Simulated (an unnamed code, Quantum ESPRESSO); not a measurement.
# Zr3WO8 in the doped fluorite structure: how far a computed U hangs on its recipe

Wanted: U for Zr and W in Zr3WO8 in the doped fluorite structure without fitting to experiment, with its cost and its spread between recipes.

Calculated with Quantum ESPRESSO 7.5; functionals named at each step; plane waves, U on orthogonalised atomic orbitals unless named otherwise, collinear spin, no spin–orbit coupling.

### 1. Set-up

The structure is cubic, space group Pm-3m (No. 221). The conventional cell has a = 5.030 Å, b = 5.030 Å, c = 5.030 Å, α = 90.00°, β = 90.00°, γ = 90.00°. Nearest to W lie 8 O at 2.15 Å. Zr has 8 O at 2.19 Å nearest. Nearest to O lie 1 W at 2.15 Å and 3 Zr at 2.19 Å. doped fluorite prototype, lattice typed by the model. Farther neighbours and most contacts between anions are not listed.

This cell was built for the study (doped fluorite prototype, lattice typed by the model), not taken from an experiment.

The cell was relaxed beforehand in the unnamed code under PBEsol, from parallel moments.

### 2. The reference order

The response depends on the magnetic state, so a state is chosen first, with a typed U.

One start converged, under PBEsol with U = 2.7 eV on Zr d and U = 1.35 eV on W d, ortho-atomic projectors, Quantum ESPRESSO with GBRV potentials.

pw.in

```
&control
  calculation = 'scf'
  prefix = 'pw'
  outdir = './tmp/'
  pseudo_dir = './pseudo/'
  verbosity = 'low'
/
&system
  ibrav = 0
  nat = 12
  ntyp = 3
  ecutwfc = 45
  ecutrho = 360
  nbnd = 61
  occupations = 'smearing'
  smearing = 'fd'
  degauss = 0.00367493
  nspin = 2
  starting_magnetization(2) = 0.0714
/
&electrons
  conv_thr = 3.0e-08
  electron_maxstep = 120
  mixing_beta = 0.3
  mixing_mode = 'plain'
/
ATOMIC_SPECIES
  Zr 91.2240 Zr.upf
  W 183.8400 W.upf
  O 15.9990 O.upf
CELL_PARAMETERS angstrom
  5.02981782 0.00000000 0.00000000
  0.00000000 5.02981782 0.00000000
  0.00000000 0.00000000 5.02981782
ATOMIC_POSITIONS crystal
  Zr 0.00000000 0.50000000 0.50000000
  Zr 0.50000000 0.00000000 0.50000000
  Zr 0.50000000 0.50000000 0.00000000
  W 0.00000000 0.00000000 0.00000000
  O 0.24699720 0.24699720 0.24699720
  O 0.75300281 0.75300281 0.24699720
  O 0.75300281 0.24699720 0.75300281
  O 0.24699720 0.75300281 0.75300281
  O 0.24699720 0.24699720 0.75300281
  O 0.75300281 0.75300281 0.75300281
  O 0.24699720 0.75300281 0.24699720
  O 0.75300281 0.24699720 0.24699720
K_POINTS automatic
  4 4 4 0 0 0
HUBBARD {ortho-atomic}
U Zr-4d 2.7
U W-5d 1.35
```

The run is started by

```sh
OMP_NUM_THREADS=1 mpirun -n 16 pw.x -nk 16 -in pw.in > pw.out
```

The log of the run:

```text
Program PWSCF v.7.5 starts
[...]
unit-cell volume          =     858.7235 (a.u.)^3
     number of atoms/cell      =           12
[...]
number of electrons       =        98.00
     number of Kohn-Sham states=           61
     kinetic-energy cutoff     =      45.0000  Ry
     charge density cutoff     =     360.0000  Ry
     scf convergence threshold =      3.0E-08
[...]
Exchange-correlation= SLA  PW   PSX  PSC
[...]
Hubbard projectors: ortho-atomic
     Hubbard parameters of DFT+U (Dudarev formulation) in eV:
[...]
atomic species   magnetization
[...]
48 Sym. Ops., with inversion, found
[...]
number of k points=    10  Fermi-Dirac smearing, width (Ry)=  0.0037
[...]
Number of occupied Hubbard levels =    9.9000
     Atomic wfc used for Hubbard projectors are orthogonalized
[...]
iteration #  1     ecut=    45.00 Ry     beta= 0.30
[...]
Number of occupied Hubbard levels =    7.1516
[...]
total energy              =    -714.46573900 Ry
     estimated scf accuracy    <       4.33309572 Ry
     total magnetization       =     2.00 Bohr mag/cell
     absolute magnetization    =     2.09 Bohr mag/cell
     iteration #  2     ecut=    45.00 Ry     beta= 0.30
[...]
total energy              =    -715.07095630 Ry
     estimated scf accuracy    <       0.22104049 Ry
[...]
------ SPIN DOWN ----------
[...]
k = 0.0000 0.0000-0.5000 (  4356 PWs)   bands (ev):
[...]
k = 0.0000 0.2500 0.2500 (  4356 PWs)   bands (ev):
[...]
k = 0.0000 0.2500-0.5000 (  4380 PWs)   bands (ev):
[...]
k = 0.0000-0.5000-0.5000 (  4388 PWs)   bands (ev):
[...]
k = 0.2500 0.2500 0.2500 (  4377 PWs)   bands (ev):
[...]
k = 0.2500 0.2500-0.5000 (  4404 PWs)   bands (ev):
[...]
k = 0.2500-0.5000-0.5000 (  4380 PWs)   bands (ev):
[...]
19.0624  19.0624  19.1315  19.6139  20.8912
          k =-0.5000-0.5000-0.5000 (  4416 PWs)   bands (ev):
[...]
11.0389  11.0389  11.0389  11.2246  11.2246  11.2246  11.3891  11.3891
    16.9411  16.9411  17.3486  17.3486  17.3486  17.7327  17.7327  17.7327
    19.0216  19.0216  19.0216  19.6075  21.4607
     the Fermi energy is    15.8299 ev
!    total energy              =    -715.15391807 Ry
     estimated scf accuracy    <       0.00000002 Ry
     smearing contrib. (-TS)   =      -0.00000003 Ry
     internal energy E=F+TS    =    -715.15391804 Ry
     The total energy is F=E-TS. E is the sum of the following terms:
     one-electron contribution =    -102.78602099 Ry
     hartree contribution      =     114.36320834 Ry
     xc contribution           =    -152.45461621 Ry
     ewald contribution        =    -574.81747602 Ry
     Hubbard energy            =       0.54098685 Ry
     total magnetization       =     2.00 Bohr mag/cell
     absolute magnetization    =     2.15 Bohr mag/cell
     convergence has been achieved in  11 iterations
=------------------------------------------------------------------------------=
   JOB DONE.
=------------------------------------------------------------------------------=
```

Wall time 44 s (16 MPI ranks of Arm Neoverse N1, shared host); peak memory 2.9 GiB.

Spin moment in the sphere by atom:

| atom | spin moment in the sphere (μB) |
| --- | --- |
| W1 | 1.05 |
| Zr2 | 0.01 |
| Zr3 | 0.01 |
| Zr4 | 0.01 |
| O5 | 0.01 |
| O6 | 0.01 |
| O7 | 0.01 |
| O8 | 0.01 |
| O9 | 0.01 |
| O10 | 0.01 |
| O11 | 0.01 |
| O12 | 0.01 |

### 3. Reference state for the response (PBEsol, q = 0 alone, QE, GBRV)

The response needs a tightly converged ground state with the Hubbard machinery on and a vanishing or chosen U.

The potential files are GBRV's for PBEsol; pw.x takes the functional from them.

Edit pw.in of step 2 so:

```diff
@@ -13,3 +13,4 @@
   ecutrho = 360
-  nbnd = 61
+  nbnd = 62
+  force_symmorphic = .true.
   occupations = 'smearing'
@@ -18,6 +19,6 @@
   nspin = 2
-  starting_magnetization(2) = 0.0714
+  starting_magnetization(2) = 0.0857
 /
 &electrons
-  conv_thr = 3.0e-08
+  conv_thr = 3.0e-11
   electron_maxstep = 120
@@ -50,3 +51,3 @@
 HUBBARD {ortho-atomic}
-U Zr-4d 2.7
-U W-5d 1.35
+U Zr-4d 1e-08
+U W-5d 1e-08
```

The log of the run:

```text
[banner, memory and clock lines left out]
Program PWSCF v.7.5 starts
[...]
unit-cell volume          =     858.7235 (a.u.)^3
     number of atoms/cell      =           12
[...]
number of electrons       =        98.00
     number of Kohn-Sham states=           62
     kinetic-energy cutoff     =      45.0000  Ry
     charge density cutoff     =     360.0000  Ry
     scf convergence threshold =      3.0E-11
[...]
Exchange-correlation= SLA  PW   PSX  PSC
[...]
Hubbard projectors: ortho-atomic
     Hubbard parameters of DFT+U (Dudarev formulation) in eV:
[...]
atomic species   magnetization
[...]
48 Sym. Ops., with inversion, found
[...]
number of k points=    10  Fermi-Dirac smearing, width (Ry)=  0.0037
[...]
Number of occupied Hubbard levels =    9.9000
     Atomic wfc used for Hubbard projectors are orthogonalized
[...]
iteration #  1     ecut=    45.00 Ry     beta= 0.30
[...]
Number of occupied Hubbard levels =    7.5098
[...]
total energy              =    -715.00330500 Ry
     estimated scf accuracy    <       4.00709496 Ry
     total magnetization       =     1.68 Bohr mag/cell
     absolute magnetization    =     1.70 Bohr mag/cell
     iteration #  2     ecut=    45.00 Ry     beta= 0.30
[...]
total energy              =    -715.65684104 Ry
     estimated scf accuracy    <       0.16659758 Ry
[...]
k =-0.5000-0.5000-0.5000 (  4416 PWs)   bands (ev):
[...]
------ SPIN DOWN ----------
[...]
k = 0.0000 0.0000-0.5000 (  4356 PWs)   bands (ev):
[...]
k = 0.0000 0.2500 0.2500 (  4356 PWs)   bands (ev):
[...]
k = 0.0000 0.2500-0.5000 (  4380 PWs)   bands (ev):
[...]
k = 0.0000-0.5000-0.5000 (  4388 PWs)   bands (ev):
[...]
k = 0.2500 0.2500 0.2500 (  4377 PWs)   bands (ev):
[...]
k = 0.2500 0.2500-0.5000 (  4404 PWs)   bands (ev):
[...]
k = 0.2500-0.5000-0.5000 (  4380 PWs)   bands (ev):
[...]
18.7198  18.7198  18.7707  19.3069  20.5751  20.5751
          k =-0.5000-0.5000-0.5000 (  4416 PWs)   bands (ev):
[...]
10.8759  10.8759  10.8759  11.0647  11.0647  11.0647  11.2401  11.2401
    16.3454  16.3454  16.5825  16.5825  16.5825  16.9662  16.9662  16.9662
    18.6604  18.6604  18.6604  19.2814  21.1133  21.1133
     the Fermi energy is    15.6791 ev
!    total energy              =    -715.70763623 Ry
     estimated scf accuracy    <          1.5E-12 Ry
     smearing contrib. (-TS)   =      -0.00014012 Ry
     internal energy E=F+TS    =    -715.70749610 Ry
     The total energy is F=E-TS. E is the sum of the following terms:
     one-electron contribution =    -102.63735615 Ry
     hartree contribution      =     114.11989957 Ry
     xc contribution           =    -152.37256350 Ry
     ewald contribution        =    -574.81747602 Ry
     Hubbard energy            =       0.00000000 Ry
     total magnetization       =     2.00 Bohr mag/cell
     absolute magnetization    =     2.13 Bohr mag/cell
     convergence has been achieved in  17 iterations
```

Elapsed: 64 s, on 16 MPI ranks; peak memory 2.9 GiB.

Read from the output:

```yaml
magnetization: 2 μB
final_state: ferromagnetic
largest_moment: 1.026 μB
```

### 4. PBEsol, q = 0 alone, QE, GBRV

The cheapest recipe shifts the site in the one cell. hp.x does this by perturbation theory on a saved ground state with a vanishing U.

hp.in

```
&inputhp
  prefix = 'pw'
  outdir = './tmp/'
  nq1 = 1, nq2 = 1, nq3 = 1
  conv_thr_chi = 1.0e-06
  iverbosity = 2
/
```

The run is started by

```sh
OMP_NUM_THREADS=1 mpirun -n 16 hp.x -nk 16 -in hp.in > hp.out
```

The log of the run:

```text
[banner, memory and clock lines left out]
Program HP v.7.5 starts
[...]
Calculation of Hubbard parameters using the HP code based on DFPT
[...]
Exchange-correlation= PBESOL
[...]
unit-cell volume          =      858.7235 (a.u.)^3
     number of atoms/cell      =            12
[...]
Input Hubbard parameters (in eV):
[...]
The grid of q-points ( 1, 1, 1)  (  1 q-points ) :
[...]
Calculation for q #   1 = (   0.0000000   0.0000000   0.0000000 )
[...]
unit-cell volume          =     858.7235 (a.u.)^3
     number of atoms/cell      =           12
[...]
number of electrons       =        98.00
     number of Kohn-Sham states=           62
     kinetic-energy cutoff     =      45.0000  Ry
     charge density cutoff     =     360.0000  Ry
     Exchange-correlation= PBESOL
[...]
Hubbard projectors: ortho-atomic
     Hubbard parameters of DFT+U (Dudarev formulation) in eV:
[...]
atomic species   magnetization
[...]
16 Sym. Ops., with inversion, found
[...]
number of k points=    18  Fermi-Dirac smearing, width (Ry)=  0.0037
[...]
Number of occupied Hubbard levels =   10.5191
     Atomic wfc used for Hubbard projectors are orthogonalized
[...]
G cutoff =  823.8440  (  98985 G-vectors)     FFT grid: ( 60, 60, 60)
     G cutoff =  411.9220  (  35033 G-vectors)  smooth grid: ( 45, 45, 45)
[...]
Atomic wfc used for the projector on the Hubbard manifold are orthogonalized
[...]
atom #  4   q point #   1   iter #   1
[...]
chi:   1   0.0209679019
      chi:   2   0.0209679019
      chi:   3   0.0209679019
      chi:   4  -0.3331376026
[...]
atom #  4   q point #   1   iter #   2
[...]
chi:   1   0.0019041713   residue:    0.0190637306
      chi:   2   0.0019041713   residue:    0.0190637306
      chi:   3   0.0019041713   residue:    0.0190637306
      chi:   4  -0.1310715826   residue:    0.2020660199
[...]
atom #  4   q point #   1   iter #   3
[...]
chi:   1   0.0065850020   residue:    0.0046808308
      chi:   2   0.0065850020   residue:    0.0046808308
[...]
atom #  4   q point #   1   iter #   4
[...]
atom #  4   q point #   1   iter #   5
[...]
atom #  4   q point #   1   iter #   6
[...]
atom #  4   q point #   1   iter #  10
[...]
atom #  4   q point #   1   iter #  11
[...]
atom #  4   q point #   1   iter #  12
[...]
chi:   2   0.0061308292   residue:    0.0000000350
      chi:   3   0.0061308292   residue:    0.0000000350
      chi:   4  -0.1612659256   residue:    0.0000000004
[...]
CONVERGENCE HAS BEEN REACHED
[...]
q #   1 =  0.000000000   0.000000000   0.000000000
     Post-processing calculation of Hubbard parameters ...
[...]
```

Wall time 11 min (16 MPI ranks); peak memory 4.2 GiB; 2.9 h of CPU time.

Bare and screened response, and U:

| site | electrons | χ₀ (1/eV) | χ (1/eV) | U (eV) |
| --- | --- | --- | --- | --- |
| Zr (site 1 of hp.x) | 2.149 | -0.3125 | -0.1645 | 2.87 |
| Zr (site 2 of hp.x) | 2.149 | -0.3125 | -0.1645 | 2.87 |
| Zr (site 3 of hp.x) | 2.149 | -0.3125 | -0.1645 | 2.87 |
| W (site 4 of hp.x) | 4.073 | -0.3331 | -0.1613 | 3.19 |

For Zr the on-site elements alone give 1/χ₀ − 1/χ = 2.88 eV, and the program reports 2.87 eV from the full matrices.

Hubbard_parameters.dat:

```text
=-------------------------------------------------------------------------------=

                                 Hubbard U parameters:

       site n.  type  label  spin  new_type  new_label  manifold  Hubbard U (eV)
         1        1   Zr       0      1         Zr         4d       2.8736
         2        1   Zr       0      1         Zr         4d       2.8736
         3        1   Zr       0      1         Zr         4d       2.8736
         4        2   W        1      2         W          5d       3.1864

  =-------------------------------------------------------------------------------=

          chi0 matrix :
   -0.312511    0.006463    0.006463    0.020968

    0.006463   -0.312511    0.006463    0.020968

    0.006463    0.006463   -0.312511    0.020968

    0.020968    0.020968    0.020968   -0.333138

          chi matrix :
   -0.164528    0.002930    0.002930    0.006131

    0.002930   -0.164528    0.002930    0.006131

    0.002930    0.002930   -0.164528    0.006131

    0.006131    0.006131    0.006131   -0.161266

        chi0^{-1} matrix :
   -3.217590   -0.082534   -0.082534   -0.212906

   -0.082534   -3.217590   -0.082534   -0.212906

   -0.082534   -0.082534   -3.217590   -0.212906

   -0.212906   -0.212906   -0.212906   -3.041964

        chi^{-1} matrix :
   -6.091211   -0.119569   -0.119569   -0.240663

   -0.119569   -6.091211   -0.119569   -0.240663

   -0.119569   -0.119569   -6.091211   -0.240663

   -0.240663   -0.240663   -0.240663   -6.228386

         Hubbard matrix :
    2.873622    0.037035    0.037035    0.027757

    0.037035    2.873622    0.037035    0.027757

    0.037035    0.037035    2.873622    0.027757

    0.027757    0.027757    0.027757    3.186422
```

U on Zr is 2.87 eV. All images of the site are shifted together here, so the value is not converged.

The response is measured on a state that is ferromagnetic, 1.0 μB.

### 5. SCF at the computed U (PBEsol+U (2.87/3.19 eV, computed), QE, GBRV)

A last run at the computed value shows what it does to the state.

Edit pw.in of step 3 so:

```diff
@@ -14,3 +14,2 @@
   nbnd = 62
-  force_symmorphic = .true.
   occupations = 'smearing'
@@ -22,3 +21,3 @@
 &electrons
-  conv_thr = 3.0e-11
+  conv_thr = 3.0e-08
   electron_maxstep = 120
@@ -51,3 +50,3 @@
 HUBBARD {ortho-atomic}
-U Zr-4d 1e-08
-U W-5d 1e-08
+U Zr-4d 2.87
+U W-5d 3.19
```

The run is started by

```sh
OMP_NUM_THREADS=1 mpirun -n 16 pw.x -nk 16 -in pw.in > pw.out
```

The log of the run:

```text
[banner, memory and clock lines left out]
Program PWSCF v.7.5 starts
[...]
unit-cell volume          =     858.7235 (a.u.)^3
     number of atoms/cell      =           12
[...]
number of electrons       =        98.00
     number of Kohn-Sham states=           62
     kinetic-energy cutoff     =      45.0000  Ry
     charge density cutoff     =     360.0000  Ry
[...]
The total energy is F=E-TS. E is the sum of the following terms:
     one-electron contribution =    -102.76735812 Ry
     hartree contribution      =     114.36724286 Ry
     xc contribution           =    -152.47197275 Ry
     ewald contribution        =    -574.81747602 Ry
     Hubbard energy            =       0.66511899 Ry
     total magnetization       =     2.00 Bohr mag/cell
     absolute magnetization    =     2.18 Bohr mag/cell
     convergence has been achieved in  12 iterations
[key lines of the parts left out:]
!    total energy              =    -715.02444503 Ry
the Fermi energy is    15.5189 ev
```

Wall time 49 s (16 MPI ranks); peak memory 2.6 GiB.

Read from the output:

* magnetization: 2 μB
* final state: ferromagnetic
* largest moment: 1.082 μB

### 6. Reference state for the response (PBEsol, q-mesh 2×2×2, with V, QE, GBRV)

The response needs a tightly converged ground state with the Hubbard machinery on and a vanishing or chosen U.

Edit pw.in of step 5 so:

```diff
@@ -14,2 +14,3 @@
   nbnd = 62
+  force_symmorphic = .true.
   occupations = 'smearing'
@@ -21,3 +22,3 @@
 &electrons
-  conv_thr = 3.0e-08
+  conv_thr = 3.0e-11
   electron_maxstep = 120
@@ -50,3 +51,13 @@
 HUBBARD {ortho-atomic}
-U Zr-4d 2.87
-U W-5d 3.19
+V Zr-4d Zr-4d 1 1 1e-08
+V Zr-4d Zr-4d 2 2 1e-08
+V Zr-4d Zr-4d 3 3 1e-08
+V W-5d W-5d 4 4 1e-08
+V O-2p O-2p 5 5 1e-08
+V O-2p O-2p 6 6 1e-08
+V O-2p O-2p 7 7 1e-08
+V O-2p O-2p 8 8 1e-08
+V O-2p O-2p 9 9 1e-08
+V O-2p O-2p 10 10 1e-08
+V O-2p O-2p 11 11 1e-08
+V O-2p O-2p 12 12 1e-08
```

The log of the run:

```text
[banner, memory and clock lines left out]
Program PWSCF v.7.5 starts
[...]
unit-cell volume          =     858.7235 (a.u.)^3
     number of atoms/cell      =           12
[...]
number of electrons       =        98.00
     number of Kohn-Sham states=           62
     kinetic-energy cutoff     =      45.0000  Ry
     charge density cutoff     =     360.0000  Ry
     scf convergence threshold =      3.0E-11
[...]
estimated scf accuracy    <          1.4E-12 Ry
[...]
one-electron contribution =    -102.63735643 Ry
     hartree contribution      =     114.11989994 Ry
     xc contribution           =    -152.37256359 Ry
     ewald contribution        =    -574.81747602 Ry
     Hubbard energy            =       0.00000001 Ry
     total magnetization       =     2.00 Bohr mag/cell
     absolute magnetization    =     2.13 Bohr mag/cell
     convergence has been achieved in  17 iterations
[...]
[key lines of the parts left out:]
!    total energy              =    -715.70763622 Ry
```

It took 67 s on 16 MPI ranks; peak memory 3 GiB.

Numbers from this step:

| Property | Result |
| --- | --- |
| magnetization | 2 μB |
| final state | ferromagnetic |
| largest moment | 1.026 μB |

(Continued in part 2 of 2.)

[Logs and program files are shortened in this print: banners, set-up blocks, solver, clock and traceback lines can be left out without a mark of their own.]

[Logs are printed without paths, hosts, clocks, repeated set-up lines and the standing remarks that a program may print on its own settings, such as how far it seeks lower states.]

[Hosts, paths, dates, database ids (printed as entryN), source tags and the programs' standing remarks are cut or masked in the printed files.]

[Where a cell is said to come from a database of computed structures, the database is the Materials Project.]
